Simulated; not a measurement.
# Metal on semiconductor: SiC/GaN/Hf, part 3 of 5

Is SiC/GaN/Hf a contact for electrons or for holes? The semiconductor is SiC zinc blende(111), undoped, with its far face capped by hydrogen, and the metal is Hf hcp(0001), with GaN zinc blende(111) between them (whole bilayers). After relaxation the nearest pair at the metal is Hf–Ga at 3.10 Å, at a slant. The common net has a side of 3.097 Å, which strains the semiconductor by +0.0 %, the layer between by -3.7 % and the metal by -3.2 %, against typed lattice constants near PBE's. The first steps treat the bulk crystals alone.

PBE DFT, plane waves, PAW files (the session's first sound run).

So far. Step 4 (Relaxation): The largest force component on a free atom ends at 0.021 eV/Å. At one or more of this run's solves the program warned of density in the dipole ramp over its bound, where dipole, forces and levels can be off.

## Step 5: T(E) from the semiconductor into the metal, atomic planes in the barrier 4, gap between the electrodes 7.84 Å

This step: PBE DFT, plane waves, PAW files; ballistic transmission by layer matching between semi-infinite leads.

System of this step: SiC/GaN/Hf. The cell holds 37 atoms: 10 C, 10 Si, 2 N, 2 Ga, 12 Hf and 1 H. Cell: a = 3.097 Å, b = 3.097 Å, c = 88.850 Å, α = 90.0°, β = 90.0°, γ = 120.0°. Regions: left electrode, 20 atoms (10 C and 10 Si); barrier, 4 atoms (2 N and 2 Ga); right electrode, 12 atoms (12 Hf). Vacuum lies along c.

The semiconductor is one lead and the metal the other. The lead's open channels mark its band edges against the Fermi level.

Contents of input.yaml:

```yaml
crystal:
  lattice:
    - [3.097, 0.0, 0.0]
    - [-1.5485, 2.6820806755, 0.0]
    - [0.0, 0.0, 88.8503803547]
  atoms:
    - { symbol: C, position: [0.66666667, 0.33333333, 0.1699486253] }
    - { symbol: Si, position: [0.0, 0.0, 0.1770629374] }
    - { symbol: C, position: [0.0, 0.0, 0.1984085196] }
    - { symbol: Si, position: [0.33333333, 0.66666667, 0.2055228317] }
    - { symbol: C, position: [0.33333333, 0.66666667, 0.2268684139] }
    - { symbol: Si, position: [0.66666667, 0.33333333, 0.2339827259] }
    - { symbol: C, position: [0.66666667, 0.33333333, 0.2553283081] }
    - { symbol: Si, position: [0.0, 0.0, 0.2624426202] }
    - { symbol: C, position: [0.0, 0.0, 0.2837882024] }
    - { symbol: Si, position: [0.33333333, 0.66666667, 0.2909025145] }
    - { symbol: C, position: [0.33333333, 0.66666667, 0.3122480967] }
    - { symbol: Si, position: [0.66666667, 0.33333333, 0.3193624088] }
    - { symbol: C, position: [0.66666667, 0.33333333, 0.3407079909] }
    - { symbol: Si, position: [0.0, 0.0, 0.347822303] }
    - { symbol: C, position: [0.0, 0.0, 0.3691678852] }
    - { symbol: Si, position: [0.33333333, 0.66666667, 0.3762821973] }
    - { symbol: C, position: [0.33333333, 0.66666667, 0.3976277795] }
    - { symbol: Si, position: [0.66666667, 0.33333333, 0.4047420916] }
    - { symbol: C, position: [0.66666667, 0.33333333, 0.4262132716] }
    - { symbol: Si, position: [0.0, 0.0, 0.4330072828] }
    - { symbol: "N", position: [0.0, 0.0, 0.4530501381] }
    - { symbol: Ga, position: [0.33333333, 0.66666667, 0.4619290419] }
    - { symbol: "N", position: [0.33333333, 0.66666667, 0.4832601337] }
    - { symbol: Ga, position: [0.66666667, 0.33333333, 0.4927448985] }
    - { symbol: Hf, position: [0.0, 0.0, 0.521287814] }
    - { symbol: Hf, position: [0.66666667, 0.33333333, 0.5495842444] }
    - { symbol: Hf, position: [0.0, 0.0, 0.5791242421] }
    - { symbol: Hf, position: [0.66666667, 0.33333333, 0.6083806306] }
    - { symbol: Hf, position: [0.0, 0.0, 0.637637019] }
    - { symbol: Hf, position: [0.66666667, 0.33333333, 0.6668934075] }
    - { symbol: Hf, position: [0.0, 0.0, 0.6961497959] }
    - { symbol: Hf, position: [0.66666667, 0.33333333, 0.7254061844] }
    - { symbol: Hf, position: [0.0, 0.0, 0.7546625728] }
    - { symbol: Hf, position: [0.66666667, 0.33333333, 0.7839189612] }
    - { symbol: Hf, position: [0.0, 0.0, 0.8131753497] }
    - { symbol: Hf, position: [0.66666667, 0.33333333, 0.8424317381] }
    - { symbol: H, position: [0.66666667, 0.33333333, 0.1575682619] }
kpoints:
  mp_grid: { grid: [12, 12, 1] }
scf:
  occupations: { method: fermi_dirac, width: 0.1 }
  max_iter: 150
hamiltonian:
  xc: pbe
efield:
  axis: 3
  dipole_correction: true
output:
  transmission:
    kmesh: [18, 18]
    e_range: [-2.5, 2.5]
    de: 0.05
    leads: [[8, 10], [30, 32]]
  dos: { projected: true, e_range: [-6, 5], de: 0.05 }
  write_potential: true
  write_density: true
  volumetric_format: npy
  elf: true
```

Command:

```console
$ dft run input.yaml --threads 4 --pin off --max-ram 12288MiB --backend cpu --events-out ev --progress --plain --runs-dir out
```

Numbers of over 12 decimals in the logs are rounded to 6 here.

Log:

```text
[...]
Crystal: 37 atoms, lattice volume = 738.027 Å³
Basis set: ecut = 420 eV, 14337 PW (Γ)
Bands: 258, of which v1, the nominal top of the filled ones, is band 215 counted from 1 (214 counted from 0)
Symmetry: 6 space group operations
[...]
k-points: 19 of 144 (time reversal used)
[...]
SCF iter   1: F=—  HF=-205879.429123 eV  |F-HF|=—  |Δ(HF+E_count)|=         —  Δρ=1.23e-2  dr2=5.47e2  ethr=1.77e-3  p=-0.023 e·Å  D=-5.57e-3 V/Å  ΔV_dip=0.50 eV  dr2_dipole=3.53e2  V_vac-E_F(+/−)=4.57/4.08 eV  ⟨swp⟩=6.8  Hψ=20586  notcnv=0  defer=144
[...]
SCF iter  18: F=-205878.418189 eV  HF=-205878.418189 eV  |F-HF|=5.09e-8  |Δ(HF+E_count)|=   4.25e-9  Δρ=1.57e-6  dr2=7.46e-8  ethr=2.33e-11  p=-0.071 e·Å  D=-1.74e-2 V/Å  ΔV_dip=1.54 eV  dr2_dipole=7.61e-9  V_vac-E_F(+/−)=4.43/2.89 eV  ⟨swp⟩=18.1  Hψ=19360  notcnv=0
SCF 1 converged in 18 iterations: F = -205878.418189 eV  dr2 = 7.46e-8
[...]
transmission: 233 of 2294 steps passed
transmission: 461 of 2294 steps passed
[...]
transmission: 2294 of 2294 steps passed
WARN: The output density's exchange-correlation potential varies sharply where the density is thin. Do not read a vacuum level from v_tot or v_xc, or from such a field of the output density. On a cell that repeats whose density bears no net charge and no dipole along the vacuum's axis use v_es (v_loc + v_h of the components); under efield.dipole_correction with no amplitude use v_es + v_field, which holds any externa [...]
SCF converged after 18 iterations
Free energy (F): -205878.418189 eV
[...]
Internal energy: -205878.006334 eV  (E = F + TS)
E sigma→0 (E₀):  -205878.212262 eV
Entropy (-TS):   -0.411855 eV (-11.131 meV/atom)
Fermi energy:    9.949533 eV
Dipole field:    D = -0.017421 V/Å  (p = -0.071053 e·Å, saw-weighted, corrected)
Work function:   Φ+ = 4.4322 eV   Φ− = 2.8844 eV
[...]
--- Band table (eV; the first three rows and the last of 19) ---
  k-point 0: bands = [... 211 lower, 10.4099, 10.6165, 10.7688, 10.8559, 11.1982, 11.1982, 11.2059, 11.2059, ... 39 higher]
  k-point 1: bands = [... 211 lower, 10.4081, 10.5750, 10.6213, 10.6397, 10.9270, 10.9545, 11.0218, 11.0684, ... 39 higher]
  k-point 2: bands = [... 211 lower, 10.0840, 10.1122, 10.1880, 10.2945, 10.4101, 10.4636, 10.6084, 10.7603, ... 39 higher]
  k-point 18: bands = [... 211 lower, 8.7003, 8.8319, 9.0265, 9.8640, 9.8725, 9.9080, 9.9255, 9.9380, ... 39 higher]
--- Transmission ---
  basis      : 73 plane waves across, 62 finite elements along
  points     : 37, standing for a mesh of 18 x 18
  energies   : 101 from -2.500000 to 2.500000 eV about the Fermi level, 0.050000 eV apart; the leads are filled to 0.000000 eV, and channels, transmission and decay are at 0.000000 eV
  crystal 0  : C1Si1, at the sites [8, 10], period 2.5287 Å, over 22.76 Å; its Hamiltonian steps by up to 42.0 meV: too much for a lead, lay more layers or, if its atoms are ordered, name the step of that order
    offset         : up to 0.0000 Å between an atom of the period and one for which it stands
    channels       : 0.000000e0 a spin
    conductance    : none, the energies end too early or step too widely for 300 K: set another output.transmission.e_range or a lower de, or, where they end at an eighth of basis.ecutwfc, a higher one
    slowest decay  : 0.0343 /Å at (0.5000, 0.0000)
  crystal 1  : Hf2, at the sites [30, 32], period 5.1989 Å, over 25.99 Å; its Hamiltonian steps by up to 8.0 meV
[...]
channels       : 6.296296e-1 a spin
[...]
slowest decay  : 0.0566 /Å at (0.2222, 0.0000)
  junction   : crystal 0 to crystal 1, 26.48 to 58.65 Å
    transmission   : 0.000000e0 a spin
[...]
```

Wall time 9.2 min (4 threads of Arm Neoverse V1, shared host); peak memory 6.2 GiB; 36 min of CPU time.

This step gave:

| Property | Result |
| --- | --- |
| free energy | -205878.4182 eV |
| Fermi energy | 9.950 eV |
| level to which the leads are filled | 0 eV from the Fermi level |
| transmission at the Fermi level (a spin, zone mean) | 0 |
| channels of the lower lead | 0 |
| channels of the upper lead | 0.6296 |
| potential step in the lower lead | 42 meV |
| potential step in the upper lead | 8 meV |
| work function, upper face | 4.432 eV |
| work function, lower face | 2.884 eV |
| dipole moment | -0.07105 e·Å |
| dipole field | -0.01742 V/Å |

One spin. The transmission, zone mean by energy, zero at the Fermi level:

```
energy (eV)  transmission, zone mean
     -2.400                   0.0364
     -2.200                   0.0105
     -2.000                  0.00245
     -1.800                   1.2e-4
     -1.600                        0
     -1.400                        0
     -1.200                        0
     -1.000                        0
     -0.800                        0
     -0.600                        0
     -0.400                        0
     -0.200                        0
      0.000                        0
      0.200                        0
      0.400                        0
      0.600                        0
      0.800                   0.0204
      1.000                   0.0332
      1.200                   0.0158
      1.400                   0.0743
      1.600                    0.117
      1.800                    0.158
      2.000                    0.168
      2.200                    0.120
      2.400                   0.0643
```

One spin. The open channels, zone mean by energy, zero at the Fermi level:

```
energy (eV)  lower lead  upper lead
      -2.50        1.21       0.667
      -2.35       0.972       0.639
      -2.25       0.861       0.583
      -2.10       0.676       0.627
      -1.95       0.509       0.590
      -1.80       0.435       0.552
      -1.70       0.306       0.491
      -1.55       0.157       0.664
      -1.40      0.0648       0.719
      -1.30           0       0.941
      -1.15           0        1.12
      -1.00           0        1.25
      -0.90           0        1.31
      -0.75           0        1.34
      -0.60           0        1.01
      -0.45           0       0.481
      -0.35           0         0.5
      -0.20           0       0.451
      -0.05           0       0.648
       0.00           0       0.630
       0.05     0.00926       0.667
       0.20      0.0278        1.06
       0.35      0.0648        1.23
       0.45      0.0648        1.23
       0.60       0.120        1.26
       0.75       0.176        1.22
       0.90       0.176        1.18
       1.00       0.213        1.06
       1.15       0.306       0.935
       1.30       0.306       0.790
       1.40       0.343       0.765
       1.55       0.361       0.793
       1.70       0.472       0.830
       1.80       0.509       0.886
       1.95       0.528       0.948
       2.10       0.602        1.11
       2.25       0.639        1.15
       2.35       0.639        1.05
       2.50       0.806        1.05
```

Projected DOS an atom over height of the atomic layer and energy from the Fermi level. Layers: H C Si C Si C Si C Si C Si C Si C Si C Si C Si C Si N Ga N Ga Hf Hf Hf Hf Hf Hf Hf Hf Hf Hf Hf Hf; projections on atoms miss part of the total, and the computed bands can run out at the top of the range; a column is the mean of 3 neighbouring layers, the last of those left over.

Ten even steps from '_' (0.00 states/eV) to '@' (1.92 states/eV), each cell a mean:
```
______________..::::::::::
................--------==
............::::----::--**
................::------**
____________..__::------++
________________--======++
________________++++++++==
________________--++**++==
________________==######%%
________________==**##**@@
________________::------%%
________________==######++
______________..==++++****
__..__..______..====------
..::..::....__..::======--
..--::--::::..::------==--
..--::--::--::::::------::
..--::--::--::--..----::..
..--::--::::::--..........
..::::::::--::--..........
..::..::..::::::__________
................__________
```
Columns: height of the atomic layer (Å) from 14.9 to 74.8 (not evenly spaced); rows upwards: energy from the Fermi level (eV) from -6 to 5.

Valence density in the ca plane at fractional y = 0.333, with atoms of C and Si and Ga and Hf and H within 0.2 Å of it. It is the smooth field of the valence electrons, not physical close to the nuclei.

Ten even steps from '0' (0.0 e/Å³) to '9' (1.8 e/Å³), each cell a mean:
```
00000000000000000000012354210011110011221112
00000000000000000000256896310000000001111235
00000000000000000000499997310000000001100247
00000000000000000000245786210000000001211235
00000000000000000000011343210011110011221112
00000000000000000000000122111123321112221000
00000000000000000000000111111134421112221000
00000000000000000000000122111123321112221101
```
Columns run along c (16.0 Å, from fractional 0.07 to 0.25 of the cell), rows up along a (3.1 Å). Atoms in or near the plane, at fractional coordinates: C at (0.17, 0.67), Si at (0.23, 0.67), H at (0.16, 0.67).

Electrostatic potential energy in the ca plane at fractional y = 0.333, with atoms of C and Si and Ga and Hf and H within 0.2 Å of it. With pseudopotentials it is smooth inside the atoms' cores, unlike the true potential.

Ten even steps from '0' (-37 eV) to '9' (12 eV), each cell a mean:
```
99999999998744789778899999989999865689998889
99999999997200277104899999999998645568999999
99999999996000165002899999999998555558999999
99999999997300377215899999999999654569999999
99999889999755789878899999889999866689998889
89998778999888999987789998778999999999986668
89987778999999999987789987778999999999976567
89998888999888999987789998778999998999987678
```
Columns run along c (16.0 Å, from fractional 0.35 to 0.53 of the cell; values clipped at the 3rd and 97th percentile), rows up along a (3.1 Å). Atoms in or near the plane, at fractional coordinates: Si at (0.40, 0.67), C at (0.43, 0.67), Ga at (0.49, 0.67).

ELF in the ca plane at fractional y = 0.333, with atoms of C and Si and Ga and Hf and H within 0.2 Å of it. It is the smooth field of the valence electrons, not physical close to the nuclei.

Ten even steps from '0' (0.02) to '9' (0.91), each cell a mean:
```
31135531136874467889721133211123221235521223
30001110014321599557730000000001100125754456
30000000012123699315630000000001101025865677
30001110024432588668730001100011210135753456
31245642136875456789721233211123322235421122
33579973346786212567423565321246652223212321
34689984346775101244224676321256763112113431
33578963246886213577522465321245642223212321
```
Columns run along c (16.0 Å, from fractional 0.35 to 0.53 of the cell), rows up along a (3.1 Å). Atoms in or near the plane, at fractional coordinates: Si at (0.40, 0.67), C at (0.43, 0.67), Ga at (0.49, 0.67).

The semiconductor's channels close between -1.40 and +0.05 eV. In the worse lead the potential repeats within 42 meV, which the program flags as too much for a lead, so a field runs through the lead, as a polar stacking gives, or the lead is short.

[end of part 3 of 5]

[Logs are printed without paths, hosts, clocks, repeated set-up lines and the standing remarks that a program may print on its own settings, such as how far it seeks lower states.]

[Hosts, paths, dates, database ids (printed as entryN), source tags and the programs' standing remarks are cut or masked in the printed files.]
